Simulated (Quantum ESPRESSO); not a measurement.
# InGaP2 (invented, CuAu-ordered zincblende type): band edges, effective masses and transport, part 3 of 8

Aim: where do the bands of InGaP2 (invented, CuAu-ordered zincblende type) have their extrema, how heavy are electrons and holes, and what Seebeck coefficient follows?

Quantum ESPRESSO 7.5; DFT PBE, scalar-relativistic, plane waves, GBRV ultrasoft pseudopotentials.

So far, gap on the ground-state mesh (eV): step 2 (a first look on a coarse mesh) 1.20; step 3 (relaxing the structure) 0.801. The relaxed cell has a = 4.032, c = 5.742 Å (conventional setting).

## Step 4: Ground state

The self-consistent density of the unstrained cell, on which its band runs build.

scf.in

```
 &control
    calculation='scf',
    prefix='x',
    outdir='./tmp',
    pseudo_dir='./pseudo',
    tprnfor=.true.,
    tstress=.true.,
 /
 &system
    ibrav=0,
    nat=4,
    ntyp=3,
    ecutwfc=45.0,
    ecutrho=270.0,
    occupations='fixed',
    nbnd=23,
 /
 &electrons
    conv_thr=1.0d-12,
    mixing_beta=0.7,
    electron_maxstep=100,
 /
ATOMIC_SPECIES
 Ga     69.7230  Ga.upf
 In    114.8180  In.upf
 P      30.9738  P.upf
CELL_PARAMETERS angstrom
     4.032183604    0.000000000    0.000000000
     0.000000000    4.032183604    0.000000000
     0.000000000    0.000000000    5.741520755
ATOMIC_POSITIONS crystal
 Ga     0.000000000   0.000000000   0.000000000
 In     0.500000000   0.500000000   0.500000000
 P      0.000000000   0.500000000   0.229195085
 P      0.500000000   0.000000000   0.770804915
K_POINTS automatic
 6 6 4 0 0 0
```

Run with:

```console
> OMP_NUM_THREADS=1 mpirun -n 4 pw.x -nk 4 -in scf.in > scf.out
```

Output:

```text
[banner, memory and clock lines left out]
Program PWSCF v.7.5

     Message from routine setup:
     using ibrav=0 with symmetry is DISCOURAGED, use correct ibrav instead

     G-vector sticks info

     bravais-lattice index     =            0
     lattice parameter (alat)  =       7.6197  a.u.
     unit-cell volume          =     629.9472 (a.u.)^3
     number of atoms/cell      =            4
     number of atomic types    =            3
     number of electrons       =        42.00
     number of Kohn-Sham states=           23
     kinetic-energy cutoff     =      45.0000  Ry
     charge density cutoff     =     270.0000  Ry
     scf convergence threshold =      1.0E-12
     mixing beta               =       0.7000
     number of iterations used =            8  plain     mixing
     Exchange-correlation=  SLA  PW   PBX  PBC
                           (   1   4   3   4   0   0   0)

     celldm(1)=   7.619723  celldm(2)=   0.000000  celldm(3)=   0.000000
     celldm(4)=   0.000000  celldm(5)=   0.000000  celldm(6)=   0.000000

     crystal axes: (cart. coord. in units of alat)
               a(1) = (   1.000000   0.000000   0.000000 )
               a(2) = (   0.000000   1.000000   0.000000 )
               a(3) = (   0.000000   0.000000   1.423923 )

     reciprocal axes: (cart. coord. in units 2 pi/alat)
               b(1) = (  1.000000  0.000000  0.000000 )
               b(2) = (  0.000000  1.000000  0.000000 )
               b(3) = (  0.000000  0.000000  0.702285 )

     PseudoPot. # 1 for Ga read from file:
     ./pseudo/Ga.upf
     Pseudo is Ultrasoft + core correction, Zval = 19.0
     Using radial grid of  871 points,  6 beta functions with:
                l(1) =   0
                l(2) =   0
                l(3) =   1
                l(4) =   1
                l(5) =   2
                l(6) =   2
     Q(r) pseudized with  8 coefficients,  rinner =    1.250   1.250   1.250
                                                       1.250   1.250

     PseudoPot. # 2 for In read from file:
     ./pseudo/In.upf
     Pseudo is Ultrasoft + core correction, Zval = 13.0
     Using radial grid of  889 points,  6 beta functions with:
                l(1) =   0
                l(2) =   0
                l(3) =   1
                l(4) =   1
                l(5) =   2
                l(6) =   2
     Q(r) pseudized with  6 coefficients,  rinner =    1.400   1.400   1.400
                                                       1.400   1.400

     PseudoPot. # 3 for P  read from file:
     ./pseudo/P.upf
     Pseudo is Ultrasoft + core correction, Zval =  5.0
     Using radial grid of  903 points,  6 beta functions with:
                l(1) =   0
                l(2) =   0
                l(3) =   1
                l(4) =   1
                l(5) =   2
                l(6) =   2
     Q(r) pseudized with  8 coefficients,  rinner =    1.300   1.300   1.300
                                                       1.300   1.300

     atomic species   valence    mass     pseudopotential
     Ga               19.00    69.72300     Ga( 1.00)
     In               13.00   114.81800     In( 1.00)
     P                 5.00    30.97380     P ( 1.00)

      8 Sym. Ops. (no inversion) found

   Cartesian axes

     site n.     atom                  positions (alat units)
         1        Ga     tau(   1) = (   0.0000000   0.0000000   0.0000000  )
         2        In     tau(   2) = (   0.5000000   0.5000000   0.7119617  )
         3        P      tau(   3) = (   0.0000000   0.5000000   0.3263563  )
         4        P      tau(   4) = (   0.5000000   0.0000000   1.0975672  )

     number of k points=    30
                       cart. coord. in units 2pi/alat
        k(    1) = (   0.0000000   0.0000000   0.0000000), wk =   0.0138889
        k(    2) = (   0.0000000   0.0000000   0.1755712), wk =   0.0277778
        k(    3) = (   0.0000000   0.0000000  -0.3511425), wk =   0.0138889
        k(    4) = (   0.0000000   0.1666667   0.0000000), wk =   0.0555556
        k(    5) = (   0.0000000   0.1666667   0.1755712), wk =   0.1111111
        k(    6) = (   0.0000000   0.1666667  -0.3511425), wk =   0.0555556
        k(    7) = (   0.0000000   0.3333333   0.0000000), wk =   0.0555556
        k(    8) = (   0.0000000   0.3333333   0.1755712), wk =   0.1111111
        k(    9) = (   0.0000000   0.3333333  -0.3511425), wk =   0.0555556
        k(   10) = (   0.0000000  -0.5000000   0.0000000), wk =   0.0277778
        k(   11) = (   0.0000000  -0.5000000   0.1755712), wk =   0.0555556
        k(   12) = (   0.0000000  -0.5000000  -0.3511425), wk =   0.0277778
        k(   13) = (   0.1666667   0.1666667   0.0000000), wk =   0.0555556
        k(   14) = (   0.1666667   0.1666667   0.1755712), wk =   0.1111111
        k(   15) = (   0.1666667   0.1666667  -0.3511425), wk =   0.0555556
        k(   16) = (   0.1666667   0.3333333   0.0000000), wk =   0.1111111
[...]
k(   23) = (   0.3333333   0.3333333   0.1755712), wk =   0.1111111
        k(   24) = (   0.3333333   0.3333333  -0.3511425), wk =   0.0555556
        k(   25) = (   0.3333333  -0.5000000   0.0000000), wk =   0.0555556
        k(   26) = (   0.3333333  -0.5000000   0.1755712), wk =   0.1111111
        k(   27) = (   0.3333333  -0.5000000  -0.3511425), wk =   0.0555556
        k(   28) = (  -0.5000000  -0.5000000   0.0000000), wk =   0.0138889
        k(   29) = (  -0.5000000  -0.5000000   0.1755712), wk =   0.0277778
        k(   30) = (  -0.5000000  -0.5000000  -0.3511425), wk =   0.0138889

     Dense  grid:    47117 G-vectors     FFT dimensions: (  40,  40,  60)

     Smooth grid:    25699 G-vectors     FFT dimensions: (  36,  36,  48)

     Initial potential from superposition of free atoms

     starting charge      39.4997, renormalised to      42.0000
     Starting wfcs are   29 randomized atomic wfcs

     per-process dynamical memory:    67.8 Mb

     Self-consistent Calculation

     iteration #  1     ecut=    45.00 Ry     beta= 0.70
     Davidson diagonalization with overlap
     ethr =  1.00E-02,  avg # of iterations =  5.1

     total energy              =    -495.12003128 Ry
     estimated scf accuracy    <     104.02705319 Ry

     iteration #  2     ecut=    45.00 Ry     beta= 0.70
     Davidson diagonalization with overlap
     ethr =  1.00E-02,  avg # of iterations =  9.0

     total energy              =    -539.96814119 Ry
     estimated scf accuracy    <     441.79132367 Ry

     iteration #  3     ecut=    45.00 Ry     beta= 0.70
     Davidson diagonalization with overlap
     ethr =  1.00E-02,  avg # of iterations =  9.0

[...]
iteration # 18     ecut=    45.00 Ry     beta= 0.70
     Davidson diagonalization with overlap
     ethr =  1.93E-10,  avg # of iterations =  3.8

     total energy              =    -579.94629076 Ry
     estimated scf accuracy    <          4.4E-09 Ry

     iteration # 19     ecut=    45.00 Ry     beta= 0.70
     Davidson diagonalization with overlap
     ethr =  1.06E-11,  avg # of iterations =  5.3

     total energy              =    -579.94629076 Ry
     estimated scf accuracy    <          3.8E-10 Ry

     iteration # 20     ecut=    45.00 Ry     beta= 0.70
     Davidson diagonalization with overlap
     ethr =  9.15E-13,  avg # of iterations =  3.9

     total energy              =    -579.94629076 Ry
     estimated scf accuracy    <          1.4E-11 Ry

     iteration # 21     ecut=    45.00 Ry     beta= 0.70
     Davidson diagonalization with overlap
     ethr =  1.00E-13,  avg # of iterations =  3.8

     End of self-consistent calculation

          k = 0.0000 0.0000 0.0000 (  3243 PWs)   bands (ev):

   -87.1083 -87.0907 -87.0907  -7.5766  -7.4989  -7.4989  -7.4594  -7.4216
    -7.2379  -7.0892  -7.0892  -7.0210  -6.9945  -4.8215  -2.2783   0.8503
     4.5284   4.5284   6.8529   7.0243   7.0243   7.8254   8.8196

          k = 0.0000 0.0000 0.1756 (  3191 PWs)   bands (ev):

   -87.1080 -87.0904 -87.0904  -7.5725  -7.4975  -7.4975  -7.4588  -7.4214
    -7.2500  -7.0912  -7.0912  -7.0186  -6.9943  -4.5889  -2.8948   1.7352
     4.7496   4.7496   5.3370   6.5000   6.5000   8.8029   9.0037

          k = 0.0000 0.0000-0.3511 (  3224 PWs)   bands (ev):

   -87.1081 -87.0906 -87.0906  -7.5681  -7.4961  -7.4961  -7.4581  -7.4213
    -7.2622  -7.0938  -7.0938  -7.0167  -6.9946  -4.0909  -3.6738   3.4372
     3.4638   5.1547   5.1547   5.8528   5.8528   9.1305   9.2326

          k = 0.0000 0.1667 0.0000 (  3200 PWs)   bands (ev):

   -87.1081 -87.0904 -87.0904  -7.5700  -7.5080  -7.4978  -7.4559  -7.4238
    -7.2241  -7.1110  -7.0887  -7.0146  -7.0003  -4.6049  -2.2599   0.9253
     3.8058   4.7009   5.3773   6.3947   6.9256   8.7274   9.3303

          k = 0.0000 0.1667 0.1756 (  3209 PWs)   bands (ev):

   -87.1082 -87.0905 -87.0904  -7.5669  -7.5075  -7.4970  -7.4554  -7.4240
    -7.2346  -7.1128  -7.0903  -7.0122  -7.0002  -4.3812  -2.7937   1.5709
     3.9917   4.5198   4.9033   6.5028   6.5393   8.8369   9.4820

          k = 0.0000 0.1667-0.3511 (  3206 PWs)   bands (ev):

   -87.1081 -87.0905 -87.0905  -7.5637  -7.5070  -7.4961  -7.4548  -7.4242
    -7.2448  -7.1144  -7.0919  -7.0099  -7.0002  -3.9062  -3.5087   2.6560
     2.9696   5.2445   5.2583   5.5417   5.9601   9.3209  10.0598

          k = 0.0000 0.3333 0.0000 (  3204 PWs)   bands (ev):

   -87.1082 -87.0906 -87.0903  -7.5575  -7.5258  -7.4957  -7.4487  -7.4283
    -7.2046  -7.1467  -7.0883  -7.0127  -6.9997  -3.9999  -2.4575   1.1692
     3.2684   3.5879   5.1636   5.1838   6.5915   9.1585  10.1362

          k = 0.0000 0.3333 0.1756 (  3211 PWs)   bands (ev):

   -87.1081 -87.0906 -87.0905  -7.5571  -7.5262  -7.4959  -7.4487  -7.4291
    -7.2117  -7.1469  -7.0884  -7.0121  -6.9968  -3.8129  -2.6994   1.1260
     2.5844   4.2229   5.2969   6.0038   6.4222   8.6649   9.7477

          k = 0.0000 0.3333-0.3511 (  3220 PWs)   bands (ev):

[...]
1.7965   5.4900   5.6338   5.6967   6.1915   8.7356   9.2747

          k = 0.0000-0.5000 0.0000 (  3204 PWs)   bands (ev):

[...]
2.2516   3.8579   4.1244   5.5884   6.2195   9.4370  10.5493

          k = 0.0000-0.5000 0.1756 (  3200 PWs)   bands (ev):

[...]
1.5626   4.9328   4.9888   5.6052   6.2668   8.9703   9.6969

          k = 0.0000-0.5000-0.3511 (  3200 PWs)   bands (ev):

[...]
1.1279   5.6223   5.9505   5.9875   6.3163   8.1660   8.6692

          k = 0.1667 0.1667 0.0000 (  3209 PWs)   bands (ev):

[...]
3.9099   4.0255   4.8678   6.1031   6.1933   9.7190  10.0999

          k = 0.1667 0.1667 0.1756 (  3197 PWs)   bands (ev):

[...]
3.6157   4.2367   4.6916   5.6123   6.5669   9.6410  10.4430

          k = 0.1667 0.1667-0.3511 (  3204 PWs)   bands (ev):

[...]
2.6184   4.5540   4.6042   5.8763   6.1236  10.0642  10.2742

          k = 0.1667 0.3333 0.0000 (  3208 PWs)   bands (ev):

[...]
3.1719   3.6307   4.4739   5.2044   5.7829   9.7754  10.3414

          k = 0.1667 0.3333 0.1756 (  3209 PWs)   bands (ev):

[...]
k = 0.1667 0.3333-0.3511 (  3200 PWs)   bands (ev):

[...]
k = 0.1667-0.5000 0.0000 (  3214 PWs)   bands (ev):

[...]
k = 0.1667-0.5000 0.1756 (  3208 PWs)   bands (ev):

[...]
k = 0.1667-0.5000-0.3511 (  3204 PWs)   bands (ev):

[...]
k = 0.3333 0.3333 0.0000 (  3218 PWs)   bands (ev):

[...]
k = 0.3333 0.3333 0.1756 (  3224 PWs)   bands (ev):

[...]
2.1241   3.4629   4.4022   5.0006   5.2027   9.4474   9.9617

          k = 0.3333 0.3333-0.3511 (  3212 PWs)   bands (ev):

[...]
1.7916   3.6580   3.6905   5.2066   5.4829  10.0935  10.1917

          k = 0.3333-0.5000 0.0000 (  3226 PWs)   bands (ev):

[...]
1.7259   4.3682   4.3685   4.5007   4.8306   9.1044   9.3648

          k = 0.3333-0.5000 0.1756 (  3228 PWs)   bands (ev):

[...]
1.6609   3.8220   3.9685   4.8552   4.9811   9.3169   9.3706

          k = 0.3333-0.5000-0.3511 (  3216 PWs)   bands (ev):

   -87.1081 -87.0907 -87.0906  -7.5548  -7.5487  -7.4779  -7.4408  -7.4400
    -7.1953  -7.1746  -7.0553  -7.0427  -6.9783  -2.4870  -2.4310   0.7302
     1.5736   3.6133   3.8624   4.7979   4.8390  10.5607  10.7166

          k =-0.5000-0.5000 0.0000 (  3192 PWs)   bands (ev):

   -87.1081 -87.0904 -87.0904  -7.5653  -7.5653  -7.4695  -7.4441  -7.4408
    -7.1710  -7.1710  -7.0507  -7.0362  -6.9758  -2.2749  -2.2749   0.3698
     1.3634   4.4073   4.5801   4.5801   4.7693   8.7368   8.7369

          k =-0.5000-0.5000 0.1756 (  3236 PWs)   bands (ev):

   -87.1083 -87.0907 -87.0907  -7.5605  -7.5605  -7.4697  -7.4433  -7.4397
    -7.1806  -7.1806  -7.0510  -7.0364  -6.9753  -2.2372  -2.2372   0.4120
     1.4855   4.1425   4.2410   4.2410   4.2574   9.7133   9.7136

          k =-0.5000-0.5000-0.3511 (  3232 PWs)   bands (ev):

   -87.1081 -87.0908 -87.0908  -7.5553  -7.5553  -7.4698  -7.4424  -7.4387
    -7.1900  -7.1900  -7.0512  -7.0363  -6.9747  -2.1984  -2.1984   0.4569
     1.6374   3.8054   3.9076   3.9610   3.9610  11.4607  11.4639

     highest occupied, lowest unoccupied level (ev):     7.0243    7.8254

!    total energy              =    -579.94629076 Ry
     estimated scf accuracy    <          7.1E-13 Ry

     The total energy is the sum of the following terms:
     one-electron contribution =    -474.05842515 Ry
     hartree contribution      =     257.08782614 Ry
     xc contribution           =     -98.19107986 Ry
     ewald contribution        =    -264.78461189 Ry

     convergence has been achieved in  21 iterations

     Forces acting on atoms (cartesian axes, Ry/au):

     atom    1 type  1   force =     0.00000000    0.00000000    0.00000000
     atom    2 type  2   force =     0.00000000    0.00000000    0.00000000
     atom    3 type  3   force =     0.00000000    0.00000000   -0.00001090
     atom    4 type  3   force =     0.00000000    0.00000000    0.00001090

     Total force =     0.000015     Total SCF correction =     0.000001

     Computing stress (Cartesian axis) and pressure

          total   stress  (Ry/bohr**3)                   (kbar)     P=        1.00
   0.00000656   0.00000000   0.00000000            0.96        0.00        0.00
   0.00000000   0.00000656   0.00000000            0.00        0.96        0.00
   0.00000000   0.00000000   0.00000731            0.00        0.00        1.07

     XML data file, charge density, pseudopotentials, collected wavefunctions
```

Run time: 33 s. Hardware: 4 MPI ranks of Arm Neoverse V1, shared host; peak memory 0.12 GiB.

This step gave:

```yaml
pressure: 0.09967 GPa
```

At this level the gap is 0.80 eV on the k-mesh of the self-consistent run, which can miss the band edges.

[end of part 3 of 8]

[Launcher and loader lines and one remark on files are left out of these logs.]

[Logs are printed without paths, hosts, clocks, repeated set-up lines and the standing remarks that a program may print on its own settings, such as how far it seeks lower states.]

[Hosts, paths, dates, database ids (printed as entryN), source tags and the programs' standing remarks are cut or masked in the printed files.]
